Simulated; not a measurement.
# I(V) of Be(0001) + 1 ML C (top) / vacuum / Be(0001), part 2 of 2

How does Be(0001) + 1 ML C (top) / vacuum / Be(0001) conduct as the bias rises, and where does the voltage fall?

unnamed code; plane-wave DFT, PBE, PAW files; relaxation of a short slab with its outermost layers held (the session's first sound run).

So far. Step 2 (Relaxation of a short slab): The largest force component on a free atom ends at 0.0041 eV/Å, under the tolerance of 0.03, after 5 steps.

### Step 3. Current against voltage

Bulk layers are now laid under and over the relaxed middle, so that the leads repeat exactly. The density is solved on a 10×10 mesh with one point along the slab's normal, since vacuum closes the cell; the transmission takes a finer 22×22 mesh, because tunnelling weighs small parts of the zone. The current is taken at 300 K, and the energy step of 0.036 eV resolves that Fermi function; the density is filled with the wider smearing of 0.1 eV, which the coarser mesh needs. The outer part of each lead acts as a reservoir. Both signs of the bias are run because the two electrodes differ.

This step: plane-wave DFT, PBE, PAW files; density and current solved under bias between two reservoirs (Landauer), middle relaxed in a short slab, bulk layers laid on.

System of this step: Be(0001) + 1 ML C (top) / vacuum / Be(0001). The cell holds 28 atoms: 27 Be and 1 C. Cell: a = 2.287 Å, b = 2.287 Å, c = 65.662 Å, α = 90.0°, β = 90.0°, γ = 120.0°. It derives from Be. Regions: left lead, 15 atoms (14 Be and 1 C); right lead, 13 atoms (13 Be). Vacuum lies along c.

Input file input.yaml:

```yaml
crystal:
  lattice:
    - [2.2866, 0.0, 0.0]
    - [-1.1433, 1.9802536883, 0.0]
    - [0.0, 0.0, 65.6617643508]
  atoms:
    - { symbol: Be, position: [0.3333333333, 0.6666666667, 0.1066069435] }
    - { symbol: Be, position: [0.0, 0.0, 0.1338929906] }
    - { symbol: Be, position: [0.3333333333, 0.6666666667, 0.1611790378] }
    - { symbol: Be, position: [0.0, 0.0, 0.188465085] }
    - { symbol: Be, position: [0.3333333333, 0.6666666667, 0.2157511322] }
    - { symbol: Be, position: [0.0, 0.0, 0.2430371794] }
    - { symbol: Be, position: [0.3333333333, 0.6666666667, 0.2703232265] }
    - { symbol: Be, position: [0.0, 0.0, 0.2976092737] }
    - { symbol: Be, position: [0.3333333333, 0.6666666667, 0.3248953209] }
    - { symbol: Be, position: [0.0, 0.0, 0.3521813681] }
    - { symbol: Be, position: [0.3333333333, 0.6666666667, 0.3794674153] }
    - { symbol: Be, position: [0.0, 0.0, 0.4067534624] }
    - { symbol: Be, position: [0.3333333333, 0.6666666667, 0.4342951383] }
    - { symbol: Be, position: [0.0, 0.0, 0.4610899624] }
    - { symbol: C, position: [0.0, 0.0, 0.4883007133] }
    - { symbol: Be, position: [0.0, 0.0, 0.5650846777] }
    - { symbol: Be, position: [0.3333333333, 0.6666666667, 0.5932465376] }
    - { symbol: Be, position: [0.0, 0.0, 0.6205325847] }
    - { symbol: Be, position: [0.3333333333, 0.6666666667, 0.6478186319] }
    - { symbol: Be, position: [0.0, 0.0, 0.6751046791] }
    - { symbol: Be, position: [0.3333333333, 0.6666666667, 0.7023907263] }
    - { symbol: Be, position: [0.0, 0.0, 0.7296767735] }
    - { symbol: Be, position: [0.3333333333, 0.6666666667, 0.7569628206] }
    - { symbol: Be, position: [0.0, 0.0, 0.7842488678] }
    - { symbol: Be, position: [0.3333333333, 0.6666666667, 0.811534915] }
    - { symbol: Be, position: [0.0, 0.0, 0.8388209622] }
    - { symbol: Be, position: [0.3333333333, 0.6666666667, 0.8661070094] }
    - { symbol: Be, position: [0.0, 0.0, 0.8933930565] }
kpoints:
  mp_grid: { grid: [10, 10, 1] }
hamiltonian:
  xc: pbe
scf:
  occupations: { method: fermi_dirac, width: 0.1 }
  max_iter: 80
output:
  current_voltage:
    leads: [[4, 6], [22, 24]]
    bias: [0.5, -0.5, 1.0, -1.0]
    kmesh: [22, 22]
    de: 0.036
    electrode_ends: [14, 15]
  write_potential: true
  write_density: true
  volumetric_format: npy
  elf: true
```

Launch:

```sh
$ dft run input.yaml --threads 8 --pin off --max-ram 14336MiB --backend cpu --events-out ev --progress --plain --runs-dir out
```

Numbers of over 12 decimals in the logs are rounded to 6 here.

The program printed:

```text
[...]
Crystal: 28 atoms, lattice volume = 297.320 Å³
Basis set: ecut = 420 eV, 5775 PW (Γ)
Bands: 57, of which v1, the nominal top of the filled ones, is band 29 counted from 1 (28 counted from 0)
Symmetry: 6 space group operations
[...]
k-points: 14 of 100 (time reversal used)
[...]
SCF iter   1: F=—  HF=-2749.841206 eV  |F-HF|=—  |Δ(HF+E_count)|=         —  Δρ=1.22e-2  dr2=1.03e2  ethr=1.77e-3  ⟨swp⟩=9.2  Hψ=5557  notcnv=0  defer=168
[...]
SCF iter  10: F=-2749.235725 eV  HF=-2749.235725 eV  |F-HF|=1.81e-8  |Δ(HF+E_count)|=   1.47e-9  Δρ=5.76e-7  dr2=1.93e-8  ethr=1.72e-10  ⟨swp⟩=2.3  Hψ=1134  notcnv=0
SCF 1 converged in 10 iterations: F = -2749.235725 eV  dr2 = 1.93e-8
[...]
bias +0 V, iteration  1: dr2 7.21e-2 eV, mean Fermi level 4.6074 eV
bias +0 V, iteration  2: dr2 8.76e-4 eV, mean Fermi level 4.6095 eV
bias +0 V, iteration  3: dr2 1.21e-4 eV, mean Fermi level 4.6100 eV
bias +0 V, iteration  4: dr2 6.42e-6 eV, mean Fermi level 4.6100 eV
bias +0 V, iteration  5: dr2 1.75e-7 eV, mean Fermi level 4.6100 eV
bias +0 V, iteration  6: dr2 1.90e-8 eV, mean Fermi level 4.6100 eV
bias +0.5 V, iteration  1: dr2 6.34e1 eV, mean Fermi level 4.5594 eV
bias +0.5 V, iteration  2: dr2 3.51e0 eV, mean Fermi level 4.6047 eV
bias +0.5 V, iteration  3: dr2 6.57e-1 eV, mean Fermi level 4.5845 eV
bias +0.5 V, iteration  4: dr2 8.65e-4 eV, mean Fermi level 4.5957 eV
bias +0.5 V, iteration  5: dr2 5.02e-4 eV, mean Fermi level 4.5968 eV
bias +0.5 V, iteration  6: dr2 6.86e-5 eV, mean Fermi level 4.5971 eV
bias +0.5 V, iteration  7: dr2 5.72e-6 eV, mean Fermi level 4.5972 eV
bias +0.5 V, iteration  8: dr2 5.07e-7 eV, mean Fermi level 4.5972 eV
bias +0.5 V, iteration  9: dr2 1.74e-8 eV, mean Fermi level 4.5972 eV
bias -0.5 V, iteration  1: dr2 7.55e-4 eV, mean Fermi level 4.6221 eV
bias -0.5 V, iteration  2: dr2 2.02e-4 eV, mean Fermi level 4.6218 eV
bias -0.5 V, iteration  3: dr2 1.91e-5 eV, mean Fermi level 4.6218 eV
bias -0.5 V, iteration  4: dr2 1.11e-6 eV, mean Fermi level 4.6218 eV
bias -0.5 V, iteration  5: dr2 1.32e-7 eV, mean Fermi level 4.6218 eV
bias -0.5 V, iteration  6: dr2 1.70e-8 eV, mean Fermi level 4.6218 eV
bias +1 V, iteration  1: dr2 2.76e-3 eV, mean Fermi level 4.5847 eV
bias +1 V, iteration  2: dr2 2.88e-3 eV, mean Fermi level 4.5838 eV
bias +1 V, iteration  3: dr2 2.67e-4 eV, mean Fermi level 4.5842 eV
bias +1 V, iteration  4: dr2 1.92e-4 eV, mean Fermi level 4.5840 eV
bias +1 V, iteration  5: dr2 1.88e-6 eV, mean Fermi level 4.5839 eV
bias +1 V, iteration  6: dr2 3.39e-6 eV, mean Fermi level 4.5839 eV
bias +1 V, iteration  7: dr2 4.28e-7 eV, mean Fermi level 4.5838 eV
bias +1 V, iteration  8: dr2 3.07e-7 eV, mean Fermi level 4.5838 eV
bias +1 V, iteration  9: dr2 5.87e-8 eV, mean Fermi level 4.5838 eV
bias -1 V, iteration  1: dr2 2.75e-3 eV, mean Fermi level 4.6347 eV
bias -1 V, iteration  2: dr2 9.32e-4 eV, mean Fermi level 4.6340 eV
bias -1 V, iteration  3: dr2 2.32e-4 eV, mean Fermi level 4.6340 eV
bias -1 V, iteration  4: dr2 3.95e-5 eV, mean Fermi level 4.6339 eV
bias -1 V, iteration  5: dr2 1.34e-6 eV, mean Fermi level 4.6338 eV
bias -1 V, iteration  6: dr2 3.60e-7 eV, mean Fermi level 4.6337 eV
bias -1 V, iteration  7: dr2 1.16e-7 eV, mean Fermi level 4.6338 eV
bias -1 V, iteration  8: dr2 1.47e-8 eV, mean Fermi level 4.6338 eV
transmission: 200 of 1976 steps passed
transmission: 406 of 1976 steps passed
[...]
transmission: 1976 of 1976 steps passed
WARN: The output density's exchange-correlation potential varies sharply where the density is thin. Do not read a vacuum level from v_tot or v_xc, or from such a field of the output density. On a cell that repeats whose density bears no net charge and no dipole along the vacuum's axis use v_es (v_loc + v_h of the components); under efield.dipole_correction with no amplitude use v_es + v_field, which holds any externa [...]
SCF converged after 10 iterations
Free energy (F): -2749.235725 eV
[...]
Internal energy: -2749.035430 eV  (E = F + TS)
E sigma→0 (E₀):  -2749.135577 eV
Entropy (-TS):   -0.200295 eV (-7.153 meV/atom)
Fermi energy:    4.602427 eV
[...]
--- Band table (eV; the first three rows and the last of 14) ---
  k-point 0: bands = [... 25 lower, 0.0243, 0.3245, 2.0027, 2.0314, 2.0400, 6.0799, 6.2763, 6.7659, ... 24 higher]
  k-point 1: bands = [... 25 lower, 0.3698, 0.6663, 2.3246, 2.3596, 2.3662, 6.1732, 6.3830, 6.8810, ... 24 higher]
  k-point 2: bands = [... 25 lower, 1.3861, 1.6829, 3.2621, 3.3216, 3.3266, 6.3479, 6.6253, 7.0958, ... 24 higher]
  k-point 13: bands = [... 25 lower, 4.3388, 4.3718, 4.4000, 4.4338, 4.4618, 4.5469, 4.6516, 4.6722, ... 24 higher]
--- Current–voltage curve ---
  leads      : [4, 6] from 7.00 to 26.71 and [22, 24] from 38.95 to 58.66 Å, reservoirs outside 19.54 and 46.12
  electrodes : end at 32.06 and 37.10 Å
  density    : 78 bands, filled at a thermal energy of 1.000e-1 eV; current at 300 K
  bias (V)   current (A)   every other point   every other energy   edges, levels   drop (V)   electrons moved   misfit (meV)   iterations
        +0      0.0000e0            0.0000e0             0.0000e0        0.0000e0     +0.000            0.00e0           84.0   6
      +0.5     5.2093e-9           6.1731e-9            5.2111e-9      1.7828e-12     +0.495           4.46e-3           81.9   9
      -0.5    -3.5896e-9          -2.8721e-9           -3.5902e-9      3.0637e-13     -0.495          -4.46e-3           84.2   6
        +1     1.1121e-8           1.0586e-8            1.1123e-8      1.1485e-12     +0.990           8.91e-3           79.9   9
        -1    -4.4625e-9          -3.5615e-9           -4.4627e-9      4.1636e-14     -0.990          -8.92e-3           84.0   8
  At 0 V the conductance is 1.2564e-8 S, 2.7746e11 S/m².
```

It took 47 s on 8 threads of Intel Xeon Platinum 8488C (Sapphire Rapids), shared host; peak memory 1.4 GiB; 5.2 min of CPU time.

Numbers from this step:

```
free energy                               : -2749.2357 eV
energy at zero smearing                   : -2749.1356 eV
Fermi energy                              : 4.602 eV
conductance at 0 V                        : 2.77e11 S/m²
conductance at 0 V per cell               : 1.62e-4 G₀
current at 0.5 V                          : 5.21e-9 A
voltage drop at 0.5 V                     : 0.4951 V
current at -0.5 V                         : -3.59e-9 A
voltage drop at -0.5 V                    : -0.4953 V
current at 1 V                            : 1.11e-8 A
voltage drop at 1 V                       : 0.9905 V
current at -1 V                           : -4.46e-9 A
voltage drop at -1 V                      : -0.9903 V
cell area                                 : 4.528 Å²
I/V at the lowest positive bias, per cell : 1.34e-4 G₀
```

Cell area 4.528 Å². Current through one cell, I against bias:

```
bias (V)  current through one cell, I (nA)
  -1.000                             -4.46
  -0.500                             -3.59
   0.000                                 0
   0.500                              5.21
   1.000                              11.1
```

Curves for up to five of the biases; the window between the two Fermi levels is ±V/2. The transmission per spin, zone mean by energy, zero at the mean Fermi level; read off at these points:

```
energy (eV)     0 V   0.5 V  -0.5 V     1 V    -1 V
     -0.792       -       -       -  2.2e-4  1.3e-4
     -0.720       -       -       -  2.3e-4  1.2e-4
     -0.648       -       -       -  2.9e-4  1.2e-4
     -0.612       -       -       -  1.8e-4  1.2e-4
     -0.540       -  2.1e-4  1.5e-4  1.5e-4  1.2e-4
     -0.468       -  2.3e-4  1.5e-4  1.6e-4  1.2e-4
     -0.396       -  2.8e-4  1.5e-4  1.7e-4  9.9e-5
     -0.360       -  2.0e-4  1.5e-4  1.8e-4  9.7e-5
     -0.288  1.9e-4  1.7e-4  1.4e-4  9.5e-5  8.6e-5
     -0.216  2.0e-4  1.8e-4  1.4e-4  1.1e-4  8.1e-5
     -0.180  2.0e-4  1.7e-4  1.3e-4  1.1e-4  7.3e-5
     -0.144  1.8e-4  1.7e-4  1.2e-4  1.1e-4  6.5e-5
     -0.108  1.8e-4  1.8e-4  1.1e-4  1.2e-4  5.1e-5
     -0.036  1.6e-4  1.2e-4  1.0e-4  1.2e-4  3.7e-5
      0.000  1.6e-4  1.2e-4  9.6e-5  1.4e-4  3.3e-5
      0.036  1.6e-4  1.2e-4  9.4e-5  1.9e-4  3.6e-5
      0.108  1.5e-4  1.2e-4  7.4e-5  2.9e-4  3.5e-5
      0.144  1.3e-4  1.1e-4  5.6e-5  1.6e-4  3.5e-5
      0.216  1.1e-4  1.0e-4  4.5e-5  1.7e-4  3.5e-5
      0.288  9.9e-5  1.2e-4  3.7e-5  1.0e-4  2.9e-5
      0.360       -  1.5e-4  2.6e-5  1.1e-4  3.4e-5
      0.396       -  5.8e-5  2.2e-5  1.5e-4  4.5e-5
      0.468       -  5.8e-5  1.7e-5  1.6e-4  4.4e-5
      0.540       -  1.6e-5  9.1e-6  1.4e-4  4.6e-5
      0.612       -       -       -  8.9e-5  7.4e-5
      0.648       -       -       -  8.5e-5  6.8e-5
      0.720       -       -       -  7.7e-5  2.5e-5
      0.792       -       -       -  5.1e-5  1.5e-5
```

The open channels of the leads at 0 V, zone mean by energy, zero at the Fermi level:

```
energy (eV)  channels left  channels right
     -0.288          0.248           0.223
     -0.252          0.223           0.223
     -0.216          0.223           0.223
     -0.180          0.223           0.223
     -0.144          0.223           0.198
     -0.108          0.198           0.198
     -0.072          0.198           0.198
     -0.036          0.186           0.186
      0.000          0.186           0.186
      0.036          0.186           0.186
      0.072          0.186           0.186
      0.108          0.161           0.161
      0.144          0.161           0.161
      0.180          0.136           0.136
      0.216          0.136           0.136
      0.252          0.136           0.136
      0.288          0.136           0.136
```

Table of Hartree potential energy less that at 0 V, planar mean by z:

```
z (Å)  0.5 V (eV)  -0.5 V (eV)  1 V (eV)  -1 V (eV)
    0     -0.0137       0.0115    -0.026     0.0227
    5       0.207       -0.204     0.414     -0.415
   10       0.237       -0.240     0.474     -0.478
   15       0.237       -0.236     0.474     -0.472
   20       0.237       -0.235     0.473     -0.469
   25       0.237       -0.238     0.473     -0.475
   30       0.238       -0.239     0.476     -0.478
   35      -0.111        0.112    -0.218      0.227
   40      -0.263        0.262    -0.527      0.524
   45      -0.260        0.262    -0.520      0.523
   50      -0.258        0.262    -0.517      0.523
   55      -0.265        0.262    -0.530      0.524
   60      -0.253        0.251    -0.505      0.503
   65     -0.0433       0.0409   -0.0850     0.0818
```

Electrostatic potential energy in the ca plane at fractional y = 1.000, with atoms of Be and C within 0.2 Å of it. With pseudopotentials it is smooth inside the atoms' cores, unlike the true potential.

Values in eV, 5 rows by 16 columns, each cell a mean:
```
-19   3   2 -27  -4   3  -7 -24 -19 -20  10  10   9 -12 -19   4
 -1  -1   1  -3   2  -2   1  -2   1   2  10  10   9   2  -1   0
  3  -3   0   2   3  -6   3   3   5   7  10  10   9   5   4  -2
 -8   1   2 -12   0   0  -1 -10  -6  -7  10  10   9  -3  -7   2
-25   4   2 -35  -6   4 -10 -31 -24 -25  10  10   9 -17 -25   4
```
Columns run along c (16.0 Å, from fractional 0.35 to 0.60 of the cell; values clipped at the 3rd and 97th percentile), rows up along a (2.3 Å). Atoms in or near the plane, at fractional coordinates: Be at (0.41, 0.00), Be at (0.46, 0.00), C at (0.49, 0.00), Be at (0.57, 0.00).

Valence density in the ca plane at fractional y = 1.000, with atoms of Be and C within 0.2 Å of it. It is the smooth field of the valence electrons, not physical close to the nuclei.

Ten steps, logarithmic in the rise over the least value, from '0' (0.0 e/Å³) to '9' (1.6 e/Å³), each cell a mean:
```
45666666654666666665578999863100002345455666
56666666655666666665567898753100002345555666
66666666666666666666556677642100002345665566
66666566666666556666555666532000002345665555
66666666666666666666555677642000002345665566
66666666666666666666566788752100002345666566
56666666655666666665568999863100002345555666
45666666644566666654578999963100002344345666
```
Columns run along c (16.0 Å, from fractional 0.35 to 0.60 of the cell), rows up along a (2.3 Å). Atoms in or near the plane, at fractional coordinates: Be at (0.41, 0.00), Be at (0.46, 0.00), C at (0.49, 0.00), Be at (0.57, 0.00).

ELF in the ca plane at fractional y = 1.000, with atoms of Be and C within 0.2 Å of it. It is the smooth field of the valence electrons, not physical close to the nuclei.

Ten even steps from '0' (0.00) to '9' (0.94), each cell a mean:
```
01577776300267777620069946996100012330003677
13666676411467666641158878974100013453224666
55654456655565445665434566631000013577665554
66653245666664324676532234320000013678876543
56654356655665335665433456531000013577766554
34666566533566556653246778863000013565445666
02677776300267777620059856985100012331003677
01578876200167877510069834996200012320002678
```
Columns run along c (16.0 Å, from fractional 0.35 to 0.60 of the cell), rows up along a (2.3 Å). Atoms in or near the plane, at fractional coordinates: Be at (0.41, 0.00), Be at (0.46, 0.00), C at (0.49, 0.00), Be at (0.57, 0.00).

The biased cycles converged, and the potential of a lead differs from one period to the next by at most 84 meV, more than the few hundredths of an eV wanted.

By hand: at 1 V the transmission averages 1.4e-4 per spin between −V/2 and V/2, so I ≈ G0 T V = 7.748×10⁻⁵ S × 1.4e-4 × 1 V = 1.1e-8 A, against 1.1e-8 A from the program's sum.

### Step 4. Slope of the curve

This step: plane-wave DFT, PBE, PAW files; density and current solved under bias between two reservoirs (Landauer), differences of the sweep.

The dI/dV by differences by bias:

```
bias (V)  dI/dV by differences (G0 a cell)
  -0.750                            2.3e-5
  -0.250                            9.3e-5
   0.250                            1.3e-4
   0.750                            1.5e-4
```

Rectification, by row:

```
|V| (V)  I(+V) / |I(-V)|
    0.5            1.451
      1            2.492
```

### Step 5. Outcome

| Quantity | Value |
| --- | --- |
| conductance at 0 V | 2.8e11 S/m² |
| current density at -1 V | -9.86e10 A/m² |
| current density at -0.5 V | -7.93e10 A/m² |
| current density at 0.5 V | 1.15e11 A/m² |
| current density at 1 V | 2.46e11 A/m² |
| voltage drop at 1 V | 0.990 V |

The junction passes 2.5e11 A/m² at 1 V and has a conductance of 2.8e11 S/m² at 0 V. With 1.6e-4 G0 per surface cell the junction is in the tunnelling regime. 99.0 % of the bias falls between the cuts in the two leads at 1 V, the rest at the reservoirs. From 0.5 to 1 V in size, I/V changes by a factor of 1.1 on the positive branch (near linear) and 0.62 on the negative one (sublinear). At ±1 V the current is 2.5 times larger when the lower lead has the higher Fermi level, and the half mesh gives the same sense (3.0). The leads' potential fails to repeat by up to 84 meV, more than the few hundredths of an eV wanted. On every other k-point the current differs by up to 20 % (at -1 V), so the mesh isn't converged. After relaxation the C layer stands 1.8 Å over the lower face and 5.0 Å under the upper one. A full monolayer in a 1×1 cell is an idealisation; many of these adsorbates order at lower coverage.

[Logs are printed without paths, hosts, clocks, repeated set-up lines and the standing remarks that a program may print on its own settings, such as how far it seeks lower states.]

[Hosts, paths, dates, database ids (printed as entryN), source tags and the programs' standing remarks are cut or masked in the printed files.]
